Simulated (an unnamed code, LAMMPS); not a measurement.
# Amorphous Si0.8Ge0.2 (132 atoms) in motion, part 2 of 3

Aim: follow amorphous Si0.8Ge0.2 (132 atoms) for a short time with forces from DFT, then look at structure and electrons in the last frame.

unnamed code; Kohn-Sham DFT, revPBE, PAW (set soft_2), plane waves.

The cell: 106 Si and 26 Ge. The quench rate of 5 K/ps far exceeds what a furnace or splat quench reaches. The network of bonds at the start is that of the classical potential that made the cell. Sampling is at Γ alone, for a cell whose shortest periodic width is 14 Å.

So far. Step 3 (Single point at the start): Neighbours are counted within 2.88 Å (Si-Si), 2.93 Å (Si-Ge), 2.88 Å (Ge-Ge).

## (4) Dynamics at 300 K

A Langevin thermostat couples each atom to a heat bath, at the price of damped dynamics. The time step is 2.0 fs.

input.yaml reads:

```yaml
crystal:
  lattice:
    - [14.0275, 0.0, 0.0]
    - [0.0, 14.0275, 0.0]
    - [0.0, 0.0, 14.0275]
  atoms:
    [... the 132 atom lines of step 3 ...]
kpoints:
  mp_grid: { grid: [1, 1, 1] }
hamiltonian:
  xc: revpbe
scf:
  occupations: { method: fermi_dirac, width: 0.025 }
output:
  forces: true
  stress: true
md:
  timestep: 2.0
  n_steps: 132
  ensemble: nvt_langevin
  temperature: 300
  initial_velocities: maxwell_boltzmann
  seed: 3949
```

Started as:

```sh
$ dft run input.yaml --threads 8 --pin off --max-ram 15872MiB --backend cpu --events-out ev --progress --plain --runs-dir out
```

Numbers of over 12 decimals in the logs are rounded to 6 here.

Log:

```text
Warning: md: disabling space-group detection — thermal motion breaks the input geometry's symmetry, so no spatial operation reduces the k-mesh or symmetrises the density; time reversal is kept, so that k and −k are solved as one point where they differ and the mesh holds both, and exact exchange and, on two spinor components, a DFT+U term hold to it where the run has them: [...]
Warning: output.stress: scf.convergence.dr2_threshold = 1e-7 eV (the SCF's general default) is looser than the 1.08e-8 eV advised for a printed stress (1e-10 eV for each atom of the cell: 132, of which 108 are counted). What an SCF threshold leaves in a stress goes as its square root, and in the free energy as the threshold itself, and one threshold admits the most on a small cell: [...]
[...]
Crystal: 132 atoms, lattice volume = 2760.202 Å³
Basis set: ecut = 420 eV, 54171 PW (Γ), exchange–correlation on 192×192×192 points (8 copies of the dense FFT grid, shifted against one another)
Bands: 526, of which v1, the nominal top of the filled ones, is band 394 counted from 1 (393 counted from 0)
Symmetry: 1 space group operations
k-points: 1
[...]
SCF iter   1: F=—  HF=-179368.883961 eV  |F-HF|=—  |Δ(HF+E_count)|=         —  Δρ=3.90e-3  dr2=1.59e0  ethr=1.77e-3  ⟨swp⟩=7.0  Hψ=2194  notcnv=0  defer=42
[...]
SCF iter  13: F=-179368.706310 eV  HF=-179368.706310 eV  |F-HF|=5.59e-9  |Δ(HF+E_count)|=   1.03e-7  Δρ=7.00e-7  dr2=5.54e-8  ethr=1.27e-11  ⟨swp⟩=4.0  Hψ=1509  notcnv=0
SCF 1 converged in 13 iterations: F = -179368.706310 eV  dr2 = 5.54e-8
[...]
md step     0: t =     0.00 fs  T =   297.7 K  F+E_penalty+E_count = -179368.70630986 eV  E_kin = 5.079918 eV  P_inst = 1.5250 GPa  (13 SCF iters)
[...]
md step     1: t =     2.00 fs  T =   295.0 K  F+E_penalty+E_count = -179368.78201193 eV  E_kin = 5.033637 eV  P_inst = 1.5309 GPa  (8 SCF iters)
[...]
md step     2: t =     4.00 fs  T =   308.1 K  F+E_penalty+E_count = -179368.92028277 eV  E_kin = 5.256493 eV  P_inst = 1.5438 GPa  (8 SCF iters)
md step     3: t =     6.00 fs  T =   315.9 K  F+E_penalty+E_count = -179369.10185177 eV  E_kin = 5.389341 eV  P_inst = 1.5520 GPa  (8 SCF iters)
md step     4: t =     8.00 fs  T =   322.2 K  F+E_penalty+E_count = -179369.30072400 eV  E_kin = 5.496661 eV  P_inst = 1.5617 GPa  (8 SCF iters)
md step     5: t =    10.00 fs  T =   327.6 K  F+E_penalty+E_count = -179369.51044314 eV  E_kin = 5.589217 eV  P_inst = 1.5739 GPa  (6 SCF iters)
md step     6: t =    12.00 fs  T =   334.1 K  F+E_penalty+E_count = -179369.72450521 eV  E_kin = 5.700388 eV  P_inst = 1.5914 GPa  (6 SCF iters)
md step     7: t =    14.00 fs  T =   341.7 K  F+E_penalty+E_count = -179369.92806968 eV  E_kin = 5.830539 eV  P_inst = 1.6139 GPa  (6 SCF iters)
md step     8: t =    16.00 fs  T =   354.7 K  F+E_penalty+E_count = -179370.12532508 eV  E_kin = 6.051408 eV  P_inst = 1.6442 GPa  (6 SCF iters)
md step     9: t =    18.00 fs  T =   365.1 K  F+E_penalty+E_count = -179370.31786214 eV  E_kin = 6.229270 eV  P_inst = 1.6778 GPa  (6 SCF iters)
md step    10: t =    20.00 fs  T =   372.4 K  F+E_penalty+E_count = -179370.49668213 eV  E_kin = 6.353359 eV  P_inst = 1.7148 GPa  (8 SCF iters)
md step    11: t =    22.00 fs  T =   381.7 K  F+E_penalty+E_count = -179370.64407805 eV  E_kin = 6.513406 eV  P_inst = 1.7590 GPa  (5 SCF iters)
md step    12: t =    24.00 fs  T =   390.7 K  F+E_penalty+E_count = -179370.74221234 eV  E_kin = 6.667037 eV  P_inst = 1.8114 GPa  (5 SCF iters)
md step    13: t =    26.00 fs  T =   386.4 K  F+E_penalty+E_count = -179370.77094777 eV  E_kin = 6.592938 eV  P_inst = 1.8651 GPa  (5 SCF iters)
md step    14: t =    28.00 fs  T =   381.6 K  F+E_penalty+E_count = -179370.72816839 eV  E_kin = 6.510761 eV  P_inst = 1.9273 GPa  (5 SCF iters)
md step    15: t =    30.00 fs  T =   372.0 K  F+E_penalty+E_count = -179370.64011696 eV  E_kin = 6.347157 eV  P_inst = 1.9903 GPa  (5 SCF iters)
md step    16: t =    32.00 fs  T =   361.8 K  F+E_penalty+E_count = -179370.51886891 eV  E_kin = 6.173407 eV  P_inst = 2.0534 GPa  (5 SCF iters)
md step    17: t =    34.00 fs  T =   355.9 K  F+E_penalty+E_count = -179370.38187420 eV  E_kin = 6.072465 eV  P_inst = 2.1156 GPa  (5 SCF iters)
md step    18: t =    36.00 fs  T =   345.7 K  F+E_penalty+E_count = -179370.27012611 eV  E_kin = 5.897889 eV  P_inst = 2.1616 GPa  (5 SCF iters)
md step    19: t =    38.00 fs  T =   343.3 K  F+E_penalty+E_count = -179370.22189838 eV  E_kin = 5.856883 eV  P_inst = 2.1959 GPa  (5 SCF iters)
md step    20: t =    40.00 fs  T =   332.9 K  F+E_penalty+E_count = -179370.24638100 eV  E_kin = 5.680350 eV  P_inst = 2.2100 GPa  (7 SCF iters)
md step    21: t =    42.00 fs  T =   336.4 K  F+E_penalty+E_count = -179370.32534283 eV  E_kin = 5.740359 eV  P_inst = 2.2191 GPa  (5 SCF iters)
md step    22: t =    44.00 fs  T =   343.5 K  F+E_penalty+E_count = -179370.44343355 eV  E_kin = 5.860071 eV  P_inst = 2.2171 GPa  (5 SCF iters)
md step    23: t =    46.00 fs  T =   347.9 K  F+E_penalty+E_count = -179370.58378377 eV  E_kin = 5.935624 eV  P_inst = 2.2035 GPa  (5 SCF iters)
[...]
md step   125: t =   250.00 fs  T =   331.4 K  F+E_penalty+E_count = -179372.14696631 eV  E_kin = 5.654922 eV  P_inst = 1.8317 GPa  (5 SCF iters)
md step   126: t =   252.00 fs  T =   333.9 K  F+E_penalty+E_count = -179372.18746798 eV  E_kin = 5.697491 eV  P_inst = 1.8156 GPa  (5 SCF iters)
md step   127: t =   254.00 fs  T =   330.1 K  F+E_penalty+E_count = -179372.20310173 eV  E_kin = 5.633031 eV  P_inst = 1.7980 GPa  (5 SCF iters)
md step   128: t =   256.00 fs  T =   324.8 K  F+E_penalty+E_count = -179372.18487408 eV  E_kin = 5.541081 eV  P_inst = 1.7812 GPa  (5 SCF iters)
md step   129: t =   258.00 fs  T =   319.4 K  F+E_penalty+E_count = -179372.14692040 eV  E_kin = 5.450117 eV  P_inst = 1.7618 GPa  (5 SCF iters)
md step   130: t =   260.00 fs  T =   311.6 K  F+E_penalty+E_count = -179372.10306542 eV  E_kin = 5.316690 eV  P_inst = 1.7395 GPa  (7 SCF iters)
md step   131: t =   262.00 fs  T =   316.5 K  F+E_penalty+E_count = -179372.06587100 eV  E_kin = 5.400204 eV  P_inst = 1.7272 GPa  (5 SCF iters)
[...]
md step   132: t =   264.00 fs  T =   327.2 K  F+E_penalty+E_count = -179372.02900812 eV  E_kin = 5.583144 eV  P_inst = 1.7195 GPa  (7 SCF iters)
SCF converged after 7 iterations
Free energy (F): -179372.029008 eV
[...]
Internal energy: -179371.997967 eV  (E = F + TS)
E sigma→0 (E₀):  -179372.013488 eV
Entropy (-TS):   -0.031041 eV (-0.235 meV/atom)
Fermi energy:    6.893257 eV
[...]
--- Forces (eV/Å), atoms counted from 1 ---
  atom   1  Si    -0.17135777     0.03114405     0.10786764
  atom   2  Si    -0.18335498     0.15733666     0.64371308
  atom   3  Si     0.57468938    -0.10940339    -0.20531959
  atom   4  Si     0.34168799    -0.73367805    -0.06826255
  atom   5  Si    -1.20337309     0.51877106     0.70880897
  atom   6  Si    -0.37513796     0.47797531     0.63037525
  atom   7  Si     0.22623310    -0.27079025    -0.36238163
  atom   8  Si    -0.36423832     1.04269001     0.10934504
  atom   9  Si    -0.33618969    -0.22181616    -0.75909525
  atom  10  Si     0.10804804    -0.03892178     0.50413727
  atom  11  Si    -0.48324393    -0.39029406    -0.34680279
  atom  12  Si     0.22270806    -0.90125077     0.30117866
  atom  13  Si    -0.31991089     0.20333255    -0.19544633
  atom  14  Si     0.11367711    -0.52416096     0.10665363
[...]
atom 131  Ge    -0.65135581     0.01321155     0.91761647
  atom 132  Ge     0.33495462     0.03678391    -0.85510013
  max |Σ_I F_I| component: 2.66e-5 eV/Å
--- Stress (GPa, compression-positive) ---
        2.431604      -0.126609      -0.501947
       -0.126609       1.181918      -0.586732
       -0.501947      -0.586732       0.896751
  P = ⅓ Tr σ = 1.5034 GPa (15.034 kbar)
--- MD trajectory: 132 steps, t = 0.0 → 264.0 fs ---
  final state: T = 327.2 K   F+E_penalty+E_count = -179372.02900812 eV   E_kin = 5.583144 eV
```

Run time: 31 min. Hardware: 8 threads of Arm Neoverse V2, shared host; peak memory 4.1 GiB.

The program notes that the SCF threshold is loose for the stress and it switched symmetry off.

The trajectory, sampled:

```
time (fs)  T (K)  potential (meV/atom)
      0.0    298                   0.0
     18.0    365                 -12.2
     36.0    346                 -11.8
     52.0    366                 -17.4
     70.0    331                 -16.4
     88.0    325                 -14.5
    106.0    381                 -21.1
    124.0    315                 -18.1
    140.0    350                 -23.5
    158.0    318                 -22.7
    176.0    316                 -25.9
    194.0    293                 -21.9
    212.0    346                 -23.2
    228.0    302                 -21.1
    246.0    333                 -25.2
    264.0    327                 -25.2
```

Mean square displacement from the first frame to the last: Si 0.083 Å², Ge 0.11 Å².

Table of mean square displacement by time lag:

```
time lag (fs)  Ge (Å²)  Si (Å²)
          2.0   4.4e-5   1.2e-4
          6.0   3.9e-4  0.00103
         12.0  0.00154  0.00394
         18.0  0.00336  0.00825
         28.0  0.00759   0.0170
         34.0   0.0107   0.0222
         38.0   0.0129   0.0254
         44.0   0.0163   0.0296
         50.0   0.0198   0.0331
         56.0   0.0233   0.0360
         60.0   0.0257   0.0377
         72.0   0.0325   0.0421
         76.0   0.0347   0.0436
         82.0   0.0380   0.0461
         88.0   0.0412   0.0487
         94.0   0.0443   0.0514
         98.0   0.0464   0.0533
        104.0   0.0496   0.0560
        114.0   0.0549   0.0599
        120.0   0.0582   0.0617
        126.0   0.0614   0.0632
        132.0   0.0647   0.0645
```

Over the second half of 264 fs the temperature averages 320 K with swings of 15 K r.m.s. From first frame to last Ge has the largest mean square displacement, 0.11 Å² at the end; the farthest move is 0.74 Å. The count of bonds goes from 275 in the first frame to 272 in the last, by one set of cutoffs: 8 pairs passed out of them and 5 came within. The run spans 0.26 ps, too short for its means to be equilibrium values.

## (5) Local order late in the run

The g(r) is a mean over the second half; what follows it is taken at the last frame.

Bonds before and after, by the cutoffs listed below:

```
 pair  bonds before  bonds after  mean before (Å)  mean after (Å)  spread before (Å)  spread after (Å)
Si-Si           177          177            2.420           2.408              0.090             0.096
Si-Ge            88           85            2.448           2.451              0.104             0.093
Ge-Ge            10           10            2.541           2.511              0.202             0.044
```

Density 2.93 g/cm³, 20.91 Å³ an atom.

Mean of 15 frames. Pair distribution functions g(r), in bins of 0.2 Å:

```
r (Å)  total  Si-Si  Si-Ge  Ge-Ge
 2.20   0.47   0.68   0.09   0.00
 2.40   4.50   4.80   4.16   2.03
 2.60   0.80   0.44   1.30   2.60
 2.80   0.10   0.08   0.10   0.39
 3.00   0.09   0.08   0.12   0.00
 3.20   0.22   0.18   0.32   0.14
 3.40   0.67   0.67   0.60   1.22
 3.60   1.27   1.36   1.14   0.75
 3.80   1.90   1.98   1.86   0.93
 4.00   1.78   1.77   1.82   1.50
 4.20   1.37   1.32   1.52   0.93
 4.40   0.91   0.87   1.02   0.89
 4.60   0.76   0.69   0.89   0.64
 4.80   0.82   0.72   0.95   1.29
 5.00   0.82   0.84   0.70   1.46
 5.20   0.75   0.76   0.73   0.83
 5.40   0.89   0.93   0.86   0.52
 5.60   1.08   1.08   1.04   1.42
 5.80   1.22   1.29   1.04   1.64
 6.00   1.04   1.07   0.99   1.00
 6.20   0.89   0.85   0.99   0.85
 6.40   0.82   0.81   0.89   0.52
 6.60   1.01   1.04   0.94   1.01
 6.80   0.94   0.94   0.94   1.14
```

Bonds by pair of elements; cutoffs follow the first minimum of g(r), held within bounds set by covalent radii, and pairs that aren't listed don't count as bonded:

```
pair A-B  cutoff (Å)  bonds  mean length (Å)  spread (Å)  shortest (Å)  B about A  A about B
   Si-Si        2.88    177             2.41       0.096          2.24       3.34       3.34
   Si-Ge        2.88     85             2.45       0.093          2.29      0.802       3.27
   Ge-Ge        3.08     10             2.51       0.044          2.44      0.769      0.769
```

How many atoms have how many bonded neighbours:

```
element  mean  3   4   5  6
     Ge  4.04  1  23   2  0
     Si  4.14  0  92  13  1
```

Bond angles, per cent of each kind in bins of 5°:

```
angle (°)  Si-Si-Si  Ge-Si-Si  Si-Ge-Si  Ge-Ge-Si  Ge-Si-Ge
    50–55       0.7       0.0       0.0       0.0       0.0
    55–60       0.7       0.0       0.0       2.0       8.3
    60–65       0.9       0.0       0.0       3.9       0.0
    65–70       0.2       0.4       0.0       2.0       0.0
    70–75       0.4       0.0       0.0       0.0       0.0
    75–80       0.4       0.4       1.0       0.0       0.0
    80–85       2.9       3.1       1.0       2.0       8.3
    85–90       3.8       6.2       1.9       0.0      16.7
    90–95       7.6       6.6       6.7       3.9       0.0
   95–100       9.4       8.4      11.5       9.8       4.2
  100–105      15.2      10.6      14.4      15.7       8.3
  105–110      17.4      16.8      18.3      19.6      12.5
  110–115      13.6      17.3      17.3      13.7      16.7
  115–120       8.9       8.0      12.5       9.8       4.2
  120–125       6.7       9.3       3.9       9.8       4.2
  125–130       4.7       4.9       7.7       2.0       4.2
  130–135       2.7       3.5       2.9       2.0       4.2
  135–140       1.3       1.8       0.0       0.0       0.0
  140–145       0.4       0.4       1.0       2.0       0.0
  145–150       0.9       1.8       0.0       0.0       0.0
  150–155       0.4       0.0       0.0       0.0       4.2
  155–160       0.0       0.0       0.0       2.0       0.0
  160–165       0.0       0.0       0.0       0.0       0.0
  165–170       0.2       0.4       0.0       0.0       4.2
  170–175       0.2       0.0       0.0       0.0       0.0
```

Bond angles (no mean is given where the spread exceeds 20°):

```
   angle  count  mean (°)  spread (°)
Si-Si-Si    447       107        15.8
Ge-Si-Si    226       109        14.7
Si-Ge-Si    104       109        11.4
Ge-Ge-Si     51       106        18.4
Ge-Si-Ge     24         -           -
```

Bond length by coordination (bonds to H left out):

```
element  coordination  atoms  mean bond length (Å)
     Ge             3      1                  2.50
     Ge             4     23                  2.45
     Ge             5      2                  2.57
     Si             4     92                   2.4
     Si             5     13                  2.49
     Si             6      1                  2.59
```

Rings of the network by King's shortest-path rule, up to 12 atoms, one path for each pair of neighbours; H, halogens, alkali and alkaline-earth atoms are left out, and the last column divides by all other atoms, bonded or not:

```
ring size (atoms)  rings  per network atom
                3      6             0.045
                4     11             0.083
                5     73             0.553
                6    107             0.811
                7     59             0.447
                8      7             0.053
```

First main peaks of g(r), for some of the pairs, lie near 2.4 Å (Si-Si), 2.4 Å (Si-Ge) and 2.5 Å (Ge-Ge). With the cutoffs above, 88 % of Ge atoms have 4 and 87 % of Si atoms have 4 bonded neighbours. The Si-Si-Si angle averages 107° with a spread of 16°. Rings of 6 atoms are the most common (41 % of those counted); sizes run from 3 to 8.

(Continued in part 3 of 3.)

[Logs are printed without paths, hosts, clocks, repeated set-up lines and the standing remarks that a program may print on its own settings, such as how far it seeks lower states.]

[Hosts, paths, dates, database ids (printed as entryN), source tags and the programs' standing remarks are cut or masked in the printed files.]
